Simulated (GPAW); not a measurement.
**ZnPPd5 (P4/mmm): the Zn K absorption edge**

What does one-electron theory with a core hole give for the Zn K edge of ZnPPd5 (P4/mmm)?

Calculated with GPAW 26.7.0; X-ray absorption from dipole matrix elements to empty bands, plane-wave PAW LDA.

## 1. Set-up

The structure is tetragonal, space group P4/mmm (No. 123). Conventional cell: a = 3.891 Å, b = 3.891 Å, c = 6.829 Å, α = 90.00°, β = 90.00°, γ = 90.00°. Nearest to Pd lie 4 Zn at 2.75 Å and 8 Pd at 2.79 Å. Nearest to Pd lie 2 P at 2.41 Å and 6 Pd at 2.75 to 2.79 Å and 2 Zn at 2.79 Å. Nearest to Zn lie 12 Pd at 2.75 to 2.79 Å. Nearest to P lie 8 Pd at 2.41 Å. Farther neighbours are not listed.

As a file:

```cif
data_structure
_symmetry_space_group_name_H-M 'P 1'
_symmetry_Int_Tables_number 1
_cell_length_a 3.8913
_cell_length_b 3.8913
_cell_length_c 6.8287
_cell_angle_alpha 90.000
_cell_angle_beta 90.000
_cell_angle_gamma 90.000
_cell_volume 103.40
loop_
_atom_site_label
_atom_site_type_symbol
_atom_site_fract_x
_atom_site_fract_y
_atom_site_fract_z
_atom_site_occupancy
Pd1 Pd 0.00000 0.00000 0.00000 1
Pd2 Pd 0.50000 0.00000 0.70755 1
Pd3 Pd 0.50000 0.00000 0.29245 1
Pd4 Pd 0.00000 0.50000 0.70755 1
Pd5 Pd 0.00000 0.50000 0.29245 1
Zn6 Zn 0.50000 0.50000 0.00000 1
P7 P 0.00000 0.00000 0.50000 1
```

## 2. Ground state of the crystal

A plain self-consistent run shows whether there is a gap, which decides the set-up of the core-hole run.

scf.py

```python
import numpy as np
from ase import Atoms
from ase.parallel import parprint, paropen
from gpaw import GPAW, PW, FermiDirac, Mixer, MixerDif, setup_paths
from gpaw.test import gen
setup_paths.insert(0, '.')
gen('Zn', name='nch1s', xcname='LDA', corehole=(1, 0, 0), write_xml=True)
from gpaw.mpi import world
world.barrier()

atoms = Atoms('Pd5ZnP',
    cell=[[3.89126108, 0, 0],
     [0, 3.89126108, 0],
     [0, 0, 6.82870178]],
    scaled_positions=[[0, 0, 0],
     [0.5, 0, 0.70755449],
     [0.5, 0, 0.29244551],
     [0, 0.5, 0.70755449],
     [0, 0.5, 0.29244551],
     [0.5, 0.5, 0],
     [0, 0, 0.5]],
    pbc=True)
atoms.calc = calc = GPAW(legacy_gpaw=True, mode=PW(430, force_complex_dtype=True), xc='LDA', setups={5: 'nch1s'},
    kpts={'size': (6, 6, 4), 'gamma': True}, occupations=FermiDirac(0.05),
    charge=0, mixer=Mixer(0.1, 5, 50), maxiter=150,
    convergence={'density': 0.0001, 'eigenstates': 1e-6}, txt='scf.txt')
energy = atoms.get_potential_energy() + calc.get_reference_energy()
ef = calc.get_fermi_level()
out = dict(energy=energy, fermi=ef, forces=atoms.get_forces().tolist())
parprint(f'all-electron energy {energy:.4f} eV, Fermi level {ef:.4f} eV')
ev = np.array([[calc.get_eigenvalues(k, s) for k in range(len(calc.get_ibz_k_points()))] for s in range(calc.get_number_of_spins())])
out['homo'], out['lumo'], out['counts'] = ev[ev < ef].max(), ev[ev > ef].min(), sorted(set((ev < ef).sum((0, 2)).tolist()))
out['filled'] = (ev[:, 0] < ef).sum(1).tolist()
import json
with paropen('out.json', 'w') as f:
    json.dump(out, f)
```

The run is started by

```console
OMP_NUM_THREADS=1 mpirun -n 4 gpaw python scf.py
```

Numbers of over 12 decimals in the logs are rounded to 6 here.

Output:

```text
Input parameters:
  convergence: {density: 0.0001,
                eigenstates: 1e-06}
  kpts: {gamma: True,
         size: (6, 6, 4)}
  maxiter: 150
  mixer: {backend: pulay,
          beta: 0.1,
          method: separate,
          nmaxold: 5,
          weight: 50}
  mode: {ecut: 430.0,
         force_complex_dtype: True,
         name: pw}
  occupations: {fixmagmom: False,
                name: fermi-dirac,
                width: 0.05}
  setups: {5: nch1s}

Initialize ...

[... PAW data sets ...]

Reference energy: -743550.897999  # eV

Spin-paired calculation

[... convergence settings ...]
Symmetries present (total): 16
  [... symmetry matrices ...]

144 k-points: 6 x 6 x 4 Monkhorst-Pack grid + [1/12,1/12,1/8]
30 k-points in the irreducible part of the Brillouin zone
       k-points in crystal coordinates                weights
   0:     0.00000000    0.00000000    0.00000000          1/144
   1:     0.00000000    0.00000000    0.25000000          2/144
   2:     0.00000000    0.00000000    0.50000000          1/144
   3:     0.16666667    0.00000000    0.00000000          4/144
   4:     0.16666667    0.00000000    0.25000000          8/144
   5:     0.16666667    0.00000000    0.50000000          4/144
   6:     0.16666667    0.16666667    0.00000000          4/144
   7:     0.16666667    0.16666667    0.25000000          8/144
   8:     0.16666667    0.16666667    0.50000000          4/144
   9:     0.33333333    0.00000000    0.00000000          4/144
          ...
  29:     0.50000000    0.50000000    0.50000000          1/144

Wave functions: Plane wave expansion
  Cutoff energy: 430.000 eV
  Number of coefficients (min, max): 2080, 2111
  Pulay-stress correction: 0.000000 eV/Ang^3 (de/decut=0.000000)
  Using FFTW library
  Wavefunction extrapolation:
    Improved wavefunction reuse through dual PAW basis

Occupation numbers: Fermi-Dirac:
  width: 0.0500  # eV

Eigensolver
   Davidson(niter=2)

Densities:
  Coarse grid: 20*20*35 grid
  Fine grid: 40*40*70 grid
  Total Charge: 0.000000

Density mixing:
  Method: separate
  Backend: pulay
  Linear mixing parameter: 0.1
  old densities: 5
  Width of damping distribution: 1.1
  Damping of long wavelength oscillations: 50

[... Hamiltonian set-up ...]
Number of atoms: 7
Number of atomic orbitals: 73
Number of bands in calculation: 63
Number of valence electrons: 97
Bands to converge: occupied

... initialized

Initializing position-dependent things.

Density initialized from atomic densities
Creating initial wave functions:
  63 bands from LCAO basis set

Positions:
   0 Pd     0.000000    0.000000    0.000000    ( 0.0000,  0.0000,  0.0000)
   1 Pd     1.945631    0.000000    4.831679    ( 0.0000,  0.0000,  0.0000)
   2 Pd     1.945631    0.000000    1.997023    ( 0.0000,  0.0000,  0.0000)
   3 Pd     0.000000    1.945631    4.831679    ( 0.0000,  0.0000,  0.0000)
   4 Pd     0.000000    1.945631    1.997023    ( 0.0000,  0.0000,  0.0000)
   5 Zn     1.945631    1.945631    0.000000    ( 0.0000,  0.0000,  0.0000)
   6 P      0.000000    0.000000    3.414351    ( 0.0000,  0.0000,  0.0000)

Unit cell:
           periodic     x           y           z      points  spacing
  1. axis:    yes    3.891261    0.000000    0.000000    20     0.1946
  2. axis:    yes    0.000000    3.891261    0.000000    20     0.1946
  3. axis:    yes    0.000000    0.000000    6.828702    35     0.1951

  Lengths:   3.891261   3.891261   6.828702
  Angles:   90.000000  90.000000  90.000000

Effective grid spacing dv^(1/3) = 0.1947

iter:   1   -45.131589
iter:   2   -41.179145   -0.62  -1.20
iter:   3   -38.236842   -0.49  -1.31
iter:   4   -37.667493   -1.68  -1.84
iter:   5   -37.906871   -1.86  -1.74
iter:   6   -37.450038   -1.54  -1.75
iter:   7   -37.396987   -2.90  -2.40
iter:   8   -37.396242   -4.08  -2.93
iter:   9   -37.395744c  -4.30  -3.03
iter:  10   -37.395453c  -4.91  -3.43
iter:  11   -37.395358c  -5.18  -3.73
iter:  12   -37.395341c  -5.79  -3.86
iter:  13   -37.395333c  -6.09c -4.02c

Converged after 13 iterations.

Dipole moment: (-0.000000, -0.000000, -0.000000) |e|*Ang

Energy contributions relative to reference atoms: (reference = -743550.897999)

Kinetic:        -11.912879
Potential:       -8.050419
External:        +0.000000
XC:             -16.446439
Entropy (-ST):   -0.020545
Local:           -0.975324
SIC:             +0.000000
--------------------------
Free energy:    -37.405606
Extrapolated:   -37.395333

Showing only first 2 kpts
 Kpt  Band  Eigenvalues  Occupancy
  0    46      8.67890    1.70213
  0    47      8.71200    1.49337
  0    48      8.95453    0.04508
  0    49      8.95453    0.04508

  1    46      8.67938    1.69969
  1    47      8.71157    1.49662
  1    48      9.86217    0.00000
  1    49      9.86217    0.00000

Fermi level: 8.76605

No gap
No difference between direct/indirect transitions

Forces in eV/Ang:
  0 Pd    0.00000    0.00000    0.00000
  1 Pd    0.00000    0.00000    0.01751
  2 Pd    0.00000    0.00000   -0.01751
  3 Pd    0.00000    0.00000    0.01751
  4 Pd    0.00000    0.00000   -0.01751
  5 Zn    0.00000    0.00000    0.00000
  6 P    -0.00000    0.00000    0.00000
Scalar-relativistic atomic LDA calculation for Zn (Zinc, Z=30)
Core hole in 1s state (1s occupation: 2.0)
600 radial gridpoints.
|------------------------------------------------|
|------------------------------------------------|
[... the atom generator's iteration count ...]

Energy contributions:
-------------------------
Kinetic:    +1820.136505
XC:           -68.759408
Potential:  -3544.299429
-------------------------
Total:      -1792.922333

state      eigenvalue         ekin         rmax
-----------------------------------------------
1s^2.0 :  -349.206168   449.580746        0.033
2s^2.0 :   -42.473795    85.129008        0.190
2p^6.0 :   -36.877768    83.147768        0.152
3s^2.0 :    -4.724967    18.930386        0.589
3p^6.0 :    -3.060180    16.736648        0.592
3d^10.0:    -0.383140    11.061255        0.564
4s^2.0 :    -0.228494     1.468588        2.078
4p^0.0 :    -0.045217     0.573191        3.031
-----------------------------------------------
(units: Bohr and Hartree)

Generating PAW setup
Kinetic energy of the core from tauc = 1724.019189
Cutoffs:
rc(s)=2.430
rc(p)=2.400
rc(d)=2.230
rc(vbar)=2.260
rc(comp)=2.200
rc(nct)=2.430

Kinetic energy of the core states: 1706.586777
Charge: 0.0
Core electrons: 18.0
Valence electrons: 12.0
Pseudo-core charge: 0.107007
Shape function alpha=2.066
Pseudo-electron charge 3.914685
state    eigenvalue         norm
--------------------------------
4s(2) :    -0.228494     1.130383
*s    :     0.771506
4p(0) :    -0.045217     1.008310
*p    :     0.954783
3d(10):    -0.383140     0.154691
*d    :     0.616860
--------------------------------

Diagonalizing with gridspacing h=0.050

state   all-electron     PAW
-------------------------------
4s:      -0.228494    -0.228671
4p:      -0.045217    -0.045275
3d:      -0.383140    -0.383726
*f:                    0.072913
-------------------------------
all-electron energy -743588.2933 eV, Fermi level 8.7660 eV
```

Run time: 20 s. Hardware: 4 MPI ranks of Intel Xeon Platinum 8488C (Sapphire Rapids), shared host; peak memory 0.23 GiB; 78 s of CPU time.

The mesh shows no gap, so the system is treated as a metal and the core electron is put at the Fermi level (neutral cell).

## 3. Spectrum without a core hole, Zn atom 6

Without a hole the spectrum is the empty density of states of the right symmetry on the absorber, weighted by matrix elements. It needs only the small cell and serves as the baseline. The data set with a hole of occupation 0 only carries the core orbital.

The absorber has 4 Pd at 2.75 Å and 8 Pd at 2.79 Å (cuboctahedral, site symmetry 4/mmm).

xas.py

```python
import numpy as np
from ase import Atoms
from ase.parallel import parprint, paropen
from gpaw import GPAW, PW, FermiDirac, Mixer, MixerDif, setup_paths
from gpaw.test import gen
setup_paths.insert(0, '.')
gen('Zn', name='nch1s', xcname='LDA', corehole=(1, 0, 0), write_xml=True)
from gpaw.mpi import world
world.barrier()

atoms = Atoms('Pd5ZnP',
    cell=[[3.89126108, 0, 0],
     [0, 3.89126108, 0],
     [0, 0, 6.82870178]],
    scaled_positions=[[0, 0, 0],
     [0.5, 0, 0.70755449],
     [0.5, 0, 0.29244551],
     [0, 0.5, 0.70755449],
     [0, 0.5, 0.29244551],
     [0.5, 0.5, 0],
     [0, 0, 0.5]],
    pbc=True)
atoms.calc = calc = GPAW(legacy_gpaw=True, mode=PW(430, force_complex_dtype=True), xc='LDA', setups={5: 'nch1s'},
    kpts={'size': (9, 9, 5), 'gamma': True}, occupations=FermiDirac(0.1),
    charge=0, mixer=Mixer(0.1, 5, 50), maxiter=150,
    convergence={'density': 0.0001, 'eigenstates': 1e-6}, txt='scf.txt')
energy = atoms.get_potential_energy() + calc.get_reference_energy()
ef = calc.get_fermi_level()
out = dict(energy=energy, fermi=ef, forces=atoms.get_forces().tolist())
parprint(f'all-electron energy {energy:.4f} eV, Fermi level {ef:.4f} eV')
ev = np.array([[calc.get_eigenvalues(k, s) for k in range(len(calc.get_ibz_k_points()))] for s in range(calc.get_number_of_spins())])
out['homo'], out['lumo'], out['counts'] = ev[ev < ef].max(), ev[ev > ef].min(), sorted(set((ev < ef).sum((0, 2)).tolist()))
out['filled'] = (ev[:, 0] < ef).sum(1).tolist()

from ase.units import Ha
from gpaw.xas import dipole_matrix_elements
nb = int(calc.get_number_of_electrons() / 2) + 90
top, nb = nb, nb + 8 + nb // 12
nscf = calc.fixed_density(kpts={'size': (7, 7, 4), 'gamma': True}, nbands=nb,
    convergence={'bands': top, 'eigenstates': 5e-3}, maxiter=60, txt='nscf.txt')
cell = atoms.cell.array
ops = [cell.T @ U.T @ np.linalg.inv(cell.T) for U in nscf.wfs.kd.symmetry.op_scc]
E = np.arange(-25, 34, 0.1)
fwhm = np.interp(E, [4, 25], [1.67, 3.5])
Y, X, zero, highest = 0, 0, 1e9, 1e9
for spin in range(nscf.get_number_of_spins()):
    wfs = nscf.wfs
    mine = wfs.bd.get_slice()  # this rank's bands
    A = dipole_matrix_elements(wfs.setups[5])
    eps = np.zeros((wfs.kd.nibzkpts, nb))
    d = np.zeros((3, A.shape[1], wfs.kd.nibzkpts, nb), complex)
    for kpt in wfs.kpt_u:
        if kpt.s == spin and 5 in kpt.P_ani:
            eps[kpt.k, mine] = kpt.eps_n * Ha
            d[:, :, kpt.k, mine] = (kpt.weight * wfs.nspins / 2) ** 0.5 * np.inner(A, kpt.P_ani[5])
    world.sum(eps)
    world.sum(d)
    T = np.einsum('amkn,bmkn->abkn', d, d.conj()).real
    T = sum(np.einsum('ai,ijkn,bj->abkn', R, T, R) for R in ops) / len(ops)
    empty = eps > ef
    zero, highest = min(zero, eps[empty].min()), min(highest, eps[:, top - 1].min())
    lines = [(eps, T, empty)] if spin == 0 else lines + [(eps, T, empty)]
for eps, T, empty in lines:
    f = np.einsum('aakn->akn', T).reshape(3, -1)
    x = eps.ravel() - zero
    w = np.interp(x, E, fwhm) / 2.35482
    g = np.exp(-0.5 * ((E[:, None] - x) / w) ** 2) / (w * (2 * np.pi) ** 0.5)
    Y = Y + (f * empty.ravel()) @ g.T
    X = X + (f * ~empty.ravel()) @ g.T
out.update(E=E.round(2).tolist(), xas=Y.tolist(), xes=X.tolist(), zero=zero, valid=highest - zero, nk=len(eps), nb=nb)
for i in range(0, len(E), 10):
    parprint(f'{E[i]:7.2f}', *(f'{v:10.3e}' for v in Y[:, i]))
import json
with paropen('out.json', 'w') as f:
    json.dump(out, f)
```

The run is started by

```console
OMP_NUM_THREADS=1 mpirun -n 4 gpaw python xas.py
```

Output:

```text
Input parameters:
  convergence: {density: 0.0001,
                eigenstates: 1e-06}
  kpts: {gamma: True,
         size: (9, 9, 5)}
  maxiter: 150
  mixer: {backend: pulay,
          beta: 0.1,
          method: separate,
          nmaxold: 5,
          weight: 50}
  mode: {ecut: 430.0,
         force_complex_dtype: True,
         name: pw}
  occupations: {fixmagmom: False,
                name: fermi-dirac,
[...]
*d    :     0.616860
--------------------------------

Diagonalizing with gridspacing h=0.050

state   all-electron     PAW
-------------------------------
4s:      -0.228494    -0.228671
4p:      -0.045217    -0.045275
3d:      -0.383140    -0.383726
*f:                    0.072913
-------------------------------
all-electron energy -743588.2903 eV, Fermi level 8.7216 eV
[...]
32.00  1.904e-07  1.904e-07  2.146e-07
  33.00  2.074e-07  2.074e-07  2.019e-07
[key lines of the parts left out:]
Converged after 13 iterations.
Dipole moment: (-0.000000, -0.000000, -0.000000) |e|*Ang
Free energy:    -37.438404
Fermi level: 8.72163
```

The job ended after 51 s (4 MPI ranks; peak memory 0.35 GiB).

The Zn K spectrum, Zn atom 6, no core hole (energy from the lowest empty level; intensity scaled to a mean of 1 over the first 20 eV; polarised curves are means over the symmetry-equivalent atoms):

| E (eV) | isotropic | ε ⊥ c | ε ∥ c |
| --- | --- | --- | --- |
| -2.00 | 0.00 | 0.00 | 0.00 |
| -1.25 | 0.01 | 0.01 | 0.01 |
| -0.50 | 0.04 | 0.04 | 0.04 |
| 0.25 | 0.15 | 0.16 | 0.13 |
| 1.00 | 0.36 | 0.36 | 0.36 |
| 1.75 | 0.58 | 0.54 | 0.67 |
| 2.50 | 0.65 | 0.61 | 0.74 |
| 3.25 | 0.64 | 0.67 | 0.57 |
| 4.00 | 0.62 | 0.71 | 0.44 |
| 4.75 | 0.62 | 0.73 | 0.40 |
| 5.50 | 0.61 | 0.72 | 0.37 |
| 6.25 | 0.58 | 0.66 | 0.40 |
| 7.00 | 0.62 | 0.63 | 0.61 |
| 7.75 | 0.81 | 0.68 | 1.09 |
| 8.50 | 1.16 | 0.89 | 1.69 |
| 9.25 | 1.52 | 1.27 | 2.02 |
| 10.00 | 1.72 | 1.61 | 1.92 |
| 10.75 | 1.63 | 1.66 | 1.59 |
| 11.50 | 1.42 | 1.51 | 1.24 |
| 12.25 | 1.32 | 1.46 | 1.03 |
| 13.00 | 1.35 | 1.51 | 1.03 |
| 13.75 | 1.36 | 1.42 | 1.22 |
| 14.50 | 1.31 | 1.25 | 1.42 |
| 15.25 | 1.28 | 1.18 | 1.47 |
| 16.00 | 1.27 | 1.22 | 1.38 |
| 16.75 | 1.21 | 1.19 | 1.24 |
| 17.50 | 1.09 | 1.08 | 1.09 |
| 18.25 | 0.98 | 0.98 | 0.98 |
| 19.00 | 0.93 | 0.95 | 0.90 |
| 19.75 | 0.92 | 0.97 | 0.81 |
| 20.50 | 0.87 | 0.95 | 0.70 |
| 21.25 | 0.79 | 0.89 | 0.59 |
| 22.00 | 0.72 | 0.82 | 0.52 |
| 22.75 | 0.67 | 0.76 | 0.50 |
| 23.50 | 0.66 | 0.72 | 0.53 |
| 24.25 | 0.67 | 0.71 | 0.60 |
| 25.00 | 0.71 | 0.72 | 0.70 |
| 25.75 | 0.76 | 0.73 | 0.82 |
| 26.50 | 0.83 | 0.76 | 0.97 |
| 27.25 | 0.91 | 0.80 | 1.15 |
| 28.00 | 1.01 | 0.86 | 1.30 |
| 28.75 | 1.09 | 0.93 | 1.41 |
| 29.50 | 1.15 | 1.00 | 1.45 |
| 30.25 | 1.18 | 1.06 | 1.44 |
| 31.00 | 1.22 | 1.12 | 1.42 |
| 31.75 | 1.26 | 1.19 | 1.39 |

Main maxima below 30 eV (height): 2.6 eV (0.65), 10.2 eV (1.72) and 13.4 eV (1.37). A K edge sees empty p states on the absorber.

The same matrix elements for filled bands give the Zn K emission of Zn atom 6 (ground-state approximation; energy from the lowest empty level, largest value 1):

```
E (eV)  emission
-24.00      0.00
-23.25      0.00
-22.50      0.00
-21.75      0.00
-21.00      0.00
-20.25      0.00
-19.50      0.00
-18.75      0.00
-18.00      0.00
-17.25      0.00
-16.50      0.00
-15.75      0.00
-15.00      0.00
-14.25      0.00
-13.50      0.00
-12.75      0.00
-12.00      0.00
-11.25      0.00
-10.50      0.00
 -9.75      0.00
 -9.00      0.00
 -8.25      0.00
 -7.50      0.02
 -6.75      0.06
 -6.00      0.10
 -5.25      0.23
 -4.50      0.58
 -3.75      0.92
 -3.00      0.98
 -2.25      0.69
 -1.50      0.38
 -0.75      0.24
  0.00      0.14
  0.75      0.04
  1.50      0.00
  2.25      0.00
  3.00      0.00
```

Emission maxima: -3.2 eV (1.00).

## 4. Reference energy of the supercell

The photon energy needs a difference of total energies, so the cell and mesh of the coming hole run are first run without a hole.

scf.py, as its differences from that of step 2:

```diff
@@ -10,16 +10,23 @@
 
-atoms = Atoms('Pd5ZnP',
-    cell=[[3.89126108, 0, 0],
-     [0, 3.89126108, 0],
-     [0, 0, 6.82870178]],
+atoms = Atoms('Pd10Zn2P2',
+    cell=[[-3.89126108, 3.89126108, 0],
+     [-3.89126108, -3.89126108, 0],
+     [3.89126108, 0, 6.82870178]],
     scaled_positions=[[0, 0, 0],
-     [0.5, 0, 0.70755449],
-     [0.5, 0, 0.29244551],
-     [0, 0.5, 0.70755449],
-     [0, 0.5, 0.29244551],
      [0.5, 0.5, 0],
-     [0, 0, 0.5]],
+     [0.10377725, 0.10377725, 0.70755449],
+     [0.60377724, 0.60377724, 0.70755449],
+     [0.89622276, 0.89622276, 0.29244551],
+     [0.39622275, 0.39622275, 0.29244551],
+     [0.60377724, 0.10377725, 0.70755449],
+     [0.10377725, 0.60377724, 0.70755449],
+     [0.39622275, 0.89622276, 0.29244551],
+     [0.89622276, 0.39622275, 0.29244551],
+     [0, 0.5, 0],
+     [0.5, 0, 0],
+     [0.25, 0.25, 0.5],
+     [0.75, 0.75, 0.5]],
     pbc=True)
-atoms.calc = calc = GPAW(legacy_gpaw=True, mode=PW(430, force_complex_dtype=True), xc='LDA', setups={5: 'nch1s'},
-    kpts={'size': (6, 6, 4), 'gamma': True}, occupations=FermiDirac(0.05),
+atoms.calc = calc = GPAW(legacy_gpaw=True, mode=PW(430, force_complex_dtype=True), xc='LDA', setups={10: 'nch1s'},
+    kpts={'size': (5, 5, 5), 'gamma': True}, occupations=FermiDirac(0.1),
     charge=0, mixer=Mixer(0.1, 5, 50), maxiter=150,
```

The run is started by

```console
OMP_NUM_THREADS=1 mpirun -n 4 gpaw python scf.py
```

Output:

```text
Input parameters:
  convergence: {density: 0.0001,
                eigenstates: 1e-06}
  kpts: {gamma: True,
         size: (5, 5, 5)}
  maxiter: 150
  mixer: {backend: pulay,
          beta: 0.1,
          method: separate,
          nmaxold: 5,
          weight: 50}
  mode: {ecut: 430.0,
         force_complex_dtype: True,
         name: pw}
  occupations: {fixmagmom: False,
                name: fermi-dirac,
[...]
warnings.warn(
<dir> UserWarning: Using symmetrized grid: (40,40,40).

  warnings.warn('Using symmetrized grid: ({},{},{}).\n'.format(*N_c))
<dir> UserWarning: Using symmetrized grid: (40,40,40).

  warnings.warn('Using symmetrized grid: ({},{},{}).\n'.format(*N_c))
<dir> UserWarning: Using symmetrized grid: (40,40,40).

  warnings.warn('Using symmetrized grid: ({},{},{}).\n'.format(*N_c))
all-electron energy -1487176.6090 eV, Fermi level 8.7224 eV
[key lines of the parts left out:]
Converged after 14 iterations.
Dipole moment: (0.000001, 0.000000, -0.000000) |e|*Ang
Free energy:    -74.895660
Fermi level: 8.72243
```

Run time: 2.1 min. Hardware: 4 MPI ranks; peak memory 0.45 GiB; 8.3 min of CPU time.

Reference energy: -1487176.609 eV with the cores included.

(Part 1 of 3 ends here.)

[Banner, clock and machine lines of the logs are left out without a mark of their own.]

[Logs are printed without paths, hosts, clocks, repeated set-up lines and the standing remarks that a program may print on its own settings, such as how far it seeks lower states.]

[Hosts, paths, dates, database ids (printed as entryN), source tags and the programs' standing remarks are cut or masked in the printed files.]

[Lists of maxima count a maximum above −3 eV only where it reaches 4 % of the highest in the window and stands out from its surroundings by 2 % of it (1.5 % where it reaches 55 %); shoulders and weaker maxima are passed over, and of the rest the first, up to two pre-edge ones and the few strongest are named.]
